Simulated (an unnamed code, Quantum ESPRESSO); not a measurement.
# STM maps of silicene, 3×3 cell, one Si replaced by B, part 4 of 6

Aim: filled- and empty-state images of silicene, 3×3 cell, one Si replaced by B in the Tersoff-Hamann picture.

Quantum ESPRESSO 7.5; plane-wave DFT, PBEsol, GBRV ultrasoft pseudopotentials; geometry and cross-check by the unnamed code with PAW datasets.

So far. Step 2 (Geometry from the unnamed code): The relaxation lowers the energy by 80 meV an atom. Step 4 (Electrostatic potential): The vacuum is flat to 1.0 meV/Å, so its level is well defined. Inside the slab the curve depends on the local part of the pseudopotentials; only the vacuum level has a meaning of its own.

## 8. Image for the window -0.4 to 0.4 eV

Input file ildos2.in:

```
&inputpp
  prefix = 'nscf'
  outdir = './out'
  filplot = 'ildos2.dat'
  plot_num = 10
  emin = -3.2852
  emax = -2.4852
/
```

Run with:

```console
> OMP_NUM_THREADS=1 mpirun -n 4 pp.x -in ildos2.in > ildos2.out
```

Numbers from this step:

| Quantity | Value |
| --- | --- |
| corrugation, -0.4 to 0.4 eV, current set at 3.5 Å | 1.159 Å |
| decay constant κ of the states from -0.4 to 0.4 eV (the density falls as exp(−2κz)) | 1.406 Å⁻¹ |

Window -0.4 to 0.4 eV. Planar mean of the window's density against height over the top atom:

```csv
height over the top atom (Å),planar mean of the window's density (e/Å³)
1.50,0.00421
1.70,0.00266
1.90,0.00164
2.10,9.8e-4
2.30,5.8e-4
2.50,3.4e-4
2.70,2.0e-4
2.90,1.1e-4
3.10,6.5e-5
3.30,3.7e-5
3.50,2.1e-5
3.70,1.2e-5
3.90,6.6e-6
4.10,3.7e-6
4.30,2.1e-6
4.50,1.3e-6
4.70,7.3e-7
4.90,3.7e-7
```

Tip height over the top atom over a1 and a2. Window -0.4 to 0.4 eV about the Fermi level; constant current, set by the mean density at 3.5 Å.

Values in Å, 12 rows by 16 columns, each cell a mean:
```
3.27 3.59 3.72 3.61 3.29 3.21 3.55 3.70 3.66 3.43 3.16 3.41 3.69 3.69 3.49 3.17
3.56 3.66 3.62 3.49 3.42 3.56 3.71 3.73 3.61 3.45 3.44 3.59 3.66 3.60 3.44 3.42
3.45 3.44 3.42 3.43 3.47 3.51 3.54 3.52 3.48 3.42 3.40 3.43 3.46 3.48 3.47 3.45
3.02 3.23 3.41 3.46 3.30 3.06 3.19 3.39 3.47 3.35 3.07 3.07 3.33 3.45 3.41 3.19
3.26 3.52 3.63 3.58 3.39 3.34 3.53 3.62 3.56 3.35 3.13 3.30 3.55 3.57 3.38 3.15
3.58 3.68 3.71 3.68 3.66 3.67 3.70 3.68 3.56 3.42 3.42 3.55 3.62 3.55 3.42 3.43
3.45 3.53 3.63 3.68 3.65 3.57 3.49 3.46 3.46 3.47 3.41 3.38 3.42 3.44 3.47 3.44
3.00 3.31 3.52 3.54 3.34 3.04 3.16 3.40 3.51 3.38 3.09 3.06 3.36 3.50 3.43 3.19
3.16 3.34 3.41 3.37 3.17 3.24 3.49 3.64 3.56 3.34 3.12 3.36 3.59 3.63 3.49 3.24
3.45 3.39 3.43 3.49 3.58 3.65 3.71 3.66 3.50 3.39 3.41 3.58 3.70 3.71 3.62 3.54
3.35 3.35 3.53 3.67 3.69 3.61 3.52 3.44 3.46 3.42 3.43 3.49 3.62 3.69 3.68 3.57
2.95 3.34 3.63 3.67 3.52 3.17 3.20 3.46 3.55 3.43 3.11 3.23 3.57 3.69 3.59 3.29
```
Columns: a1 from 0 to 0.972; rows upwards: a2 from 0 to 0.972.

## 9. The same in the unnamed code

A second code with its own PAW datasets, on the same atoms.

Level of this step: plane-wave DFT, PBE, unnamed-code PAW (unnamed code).

Input file input.yaml:

```yaml
crystal:
  lattice:
    - [11.61, 0.0, 0.0]
    - [-5.805, 10.0545549379, 0.0]
    - [0.0, 0.0, 15.45]
  atoms:
    - { symbol: Si, position: [0.2095069218, 0.1238264116, 0.4960276846] }
    - { symbol: Si, position: [0.2095069218, 0.4190138435, 0.4960276846] }
    - { symbol: Si, position: [0.2213840567, 0.777358695, 0.4901387822] }
    - { symbol: Si, position: [0.5559746383, 0.1119492767, 0.4901387822] }
    - { symbol: Si, position: [0.5542599811, 0.4437966572, 0.4890050271] }
    - { symbol: Si, position: [0.5559746383, 0.777358695, 0.4901387822] }
    - { symbol: Si, position: [0.9143194898, 0.1238264116, 0.4960276846] }
    - { symbol: Si, position: [0.8895366761, 0.4437966572, 0.4890050271] }
    - { symbol: Si, position: [0.8895366761, 0.7790733522, 0.4890050271] }
    - { symbol: B, position: [0.1111111111, 0.2222222222, 0.5005991644], spin: 1.0 }
    - { symbol: Si, position: [0.1131774794, 0.5504604039, 0.5084803592] }
    - { symbol: Si, position: [0.1131774794, 0.8960504089, 0.5084803592] }
    - { symbol: Si, position: [0.4372829245, 0.2201558539, 0.5084803592] }
    - { symbol: Si, position: [0.4372829245, 0.5504604039, 0.5084803592] }
    - { symbol: Si, position: [0.4444444444, 0.8888888889, 0.5130701057] }
    - { symbol: Si, position: [0.7828729295, 0.2201558539, 0.5084803592] }
    - { symbol: Si, position: [0.7777777778, 0.5555555556, 0.5099340929] }
    - { symbol: Si, position: [0.7828729295, 0.8960504089, 0.5084803592] }
magnetization:
  spin_polarized: true
kpoints:
  mp_grid: { grid: [5, 5, 1] }
hamiltonian:
  xc: pbe
scf:
  occupations: { method: fermi_dirac, width: 0.05 }
  convergence: { dr2_threshold: 1.0e-08 }
output:
  band_densities:
    - { e_range: [-1.0, 0.0] }
    - { e_range: [0.0, 1.0] }
    - { e_range: [-0.4, 0.4] }
  write_potential: true
  write_density: true
  volumetric_format: npy
```

Run with:

```console
> dft run input.yaml --threads 4 --pin off --max-ram 8192MiB --backend cpu --events-out ev --progress --plain --runs-dir out
```

Numbers of over 12 decimals in the logs are rounded to 6 here.

What it wrote:

```text
[...]
Crystal: 18 atoms, lattice volume = 1803.531 Å³
Basis set: ecut = 420 eV, 35325 PW (Γ)
Bands: 54, of which v1, the nominal top of the filled ones, is band 36 counted from 1 (35 counted from 0)
Symmetry: 6 space group operations
[...]
k-points: 5 of 25 (time reversal used)
[...]
Starting moments: Σ|m| = 1 μB on 1 of 18 sites
[...]
SCF iter   1: F=—  HF=-10956.294582 eV  |F-HF|=—  |Δ(HF+E_count)|=         —  Δρ=1.27e-2 (↑1.06e-2 ↓1.27e-2)  dr2=1.37e1  dr2_m=8.82e-2  M=0.127 μB ∫|m|=0.427 μB  β_m=0.30  ethr=3.10e-3  ⟨swp⟩=8.2  Hψ=3057  notcnv=0  defer=2
[...]
SCF iter  16: F=-10952.798753 eV  HF=-10952.798753 eV  |F-HF|=1.38e-10  |Δ(HF+E_count)|=   3.40e-9  Δρ=6.94e-8 (↑6.94e-8 ↓6.15e-8)  dr2=8.24e-11  dr2_m=6.49e-11  M=0.000 μB ∫|m|=0.000 μB  ethr=2.40e-12  ⟨swp⟩=3.0  Hψ=1282  notcnv=0
SCF 1 converged in 16 iterations: F = -10952.798753 eV  dr2 = 8.24e-11
[...]
WARN: The output density's exchange-correlation potential varies sharply where the density is thin. Do not read a vacuum level from v_tot or v_xc, or from such a field of the output density. On a cell that repeats whose density bears no net charge and no dipole along the vacuum's axis use v_es (v_loc + v_h of the components); under efield.dipole_correction with no amplitude use v_es + v_field, which holds any externa [...]
SCF converged after 16 iterations
Magnetization: 0.0000 μB (35.5000 up, 35.5000 down)
Absolute magnetization: 0.0001 μB (∫|ρ↑−ρ↓|, with the PAW one-centre terms)
[...]
Per-site moments (μB) at R_I (Å): [(4.5456007313991927e-7, 0.816714), (4.545600731625722e-7, 0.816714), (-1.954573771580948e-6, 0.936616), (-1.9545737716042468e-6, 0.936616), (-1.085723877295614e-6, 0.936144), (-1.9545737715853698e-6, 0.936616), (4.5456007313750666e-7, 0.816714), (-1.0857238772971673e-6, 0.936144), (-1.085723877303999e-6, 0.936144), (4.2182203436543116e-7, 0.816714), (8.160789387425352e-7, 0.936144), (8.160789387435987e-7, 0.936144), (8.160789387329748e-7, 0.936144), (8.160789387364249e-7, 0.936144), (1.9056679866666174e-6, 0.936616), (8.160789387267178e-7, 0.936144), (2.1213385425857167e-6, 0.936587), (8.160789387440945e-7, 0.936144)]
Free energy (F): -10952.798753 eV
[...]
Internal energy: -10952.765921 eV  (E = F + TS)
E sigma→0 (E₀):  -10952.782337 eV
Entropy (-TS):   -0.032832 eV (-1.824 meV/atom)
Fermi energy:    -2.815910 eV
[...]
--- Band table (eV; the first three rows and the last of 10) ---
  k-point 0 ↑: bands = [... 32 lower, -3.7999, -3.7999, -2.3379, -2.2963, -2.2726, -2.2726, -1.2868, -1.2868, ... 14 higher]
  k-point 1 ↑: bands = [... 32 lower, -3.8555, -3.7352, -2.7576, -2.7259, -1.8709, -1.8624, -1.4109, -1.0642, ... 14 higher]
  k-point 2 ↑: bands = [... 32 lower, -3.5741, -3.3609, -3.1908, -3.1575, -1.6057, -1.5156, -1.4658, -1.3519, ... 14 higher]
  k-point 4 ↓: bands = [... 32 lower, -3.6195, -3.2536, -3.2085, -3.1479, -1.7131, -1.5776, -1.5414, -1.1478, ... 14 higher]
--- Band densities, each state counted as filled ---
  window                                       electrons  max residual (eV)  cut levels
  e_range: [-1, 0]                   3.680000 + 3.680000             3.1e-6           0
  e_range: [0, 1]                    1.120000 + 1.120000             1.7e-4           0
  e_range: [-0.4, 0.4]               1.920000 + 1.920000             7.6e-6           0
```

The job ended after 46 s (4 threads; peak memory 2.9 GiB).

Numbers from this step:

* free energy: -10952.7988 eV
* energy at zero smearing: -10952.7823 eV
* smearing term TS: 0.03283 eV
* Fermi energy: -2.816 eV
* corrugation, -1 to 0 eV, current set at 2.5 Å: 1.224 Å
* corrugation, -1 to 0 eV, current set at 3.5 Å: 0.7135 Å
* decay constant κ of the states from -1 to 0 eV (the density falls as exp(−2κz)): 1.423 Å⁻¹
* apparent barrier height (κ/0.512)², -1 to 0 eV: 7.719 eV
* corrugation, 0 to 1 eV, current set at 3.5 Å: 1.309 Å
* decay constant κ of the states from 0 to 1 eV (the density falls as exp(−2κz)): 1.442 Å⁻¹
* apparent barrier height (κ/0.512)², 0 to 1 eV: 7.925 eV
* corrugation, -0.4 to 0.4 eV, current set at 3.5 Å: 1.083 Å
* decay constant κ of the states from -0.4 to 0.4 eV (the density falls as exp(−2κz)): 1.438 Å⁻¹
* apparent barrier height (κ/0.512)², -0.4 to 0.4 eV: 7.884 eV

Tip height over the top atom over a1 and a2. Window -1 to 0 eV about the Fermi level; constant current, set by the mean density at 2.5 Å.

Ten even steps from '0' (1.66 Å) to '9' (2.74 Å), each cell a mean:
```
357999875235789986423578998742
679999875567999987556899998655
899999876789999987678999998767
889988877889999887788899887777
777777777777777777777777777777
545677777655567777665456677765
024678875312567877520146777652
036888875224688886410367888641
568999875557899986434689998643
789999877789999986667899998666
899999888899999877778999987777
888888888888888777777888777777
666788888766667777766556777776
335678876433467777532245777764
125677764113578876410257888642
346777654346899986423678998753
667777666678999986556899998766
777777778899999887778999998877
777778888899988887788899988888
655678888877777777777777888887
334688887644567777654457888875
025789876312568887521357898753
```
Columns: a1 from 0 to 0.975; rows upwards: a2 from 0 to 0.975.

Tip height over the top atom over a1 and a2. Window -1 to 0 eV about the Fermi level; constant current, set by the mean density at 3.5 Å.

Ten even steps from '0' (3.02 Å) to '9' (3.68 Å), each cell a mean:
```
247899874224688876323579998642
578999865457899976445799998644
789999766678999876667899987656
888888777788988877778888877667
677777777777777777777777777766
444567776544456777654445667655
013577765312467776420135677642
035788764224678876300257887530
467999875557899875323678887532
689999887789999876556889987555
889999988999999876677888877667
778888999888877776777777777777
556778888765556676655455667665
224677775422356776431135677653
013566653112567876300246787641
235666542235789875322578988642
556666555678999876556799998765
666666677899999876678999998877
665667888999988777778899999887
544578898877667777766778889876
223678987644456777644457899864
024789876312467876421357898752
```
Columns: a1 from 0 to 0.975; rows upwards: a2 from 0 to 0.975.

(Continued in part 5 of 6.)

[Logs are printed without paths, hosts, clocks, repeated set-up lines and the standing remarks that a program may print on its own settings, such as how far it seeks lower states.]

[Hosts, paths, dates, database ids (printed as entryN), source tags and the programs' standing remarks are cut or masked in the printed files.]

[Maps of the electrostatic potential energy from the unnamed code leave out the sawtooth potential of an applied field or a dipole correction, so their vacuum need not be flat; planar profiles and work functions include it.]
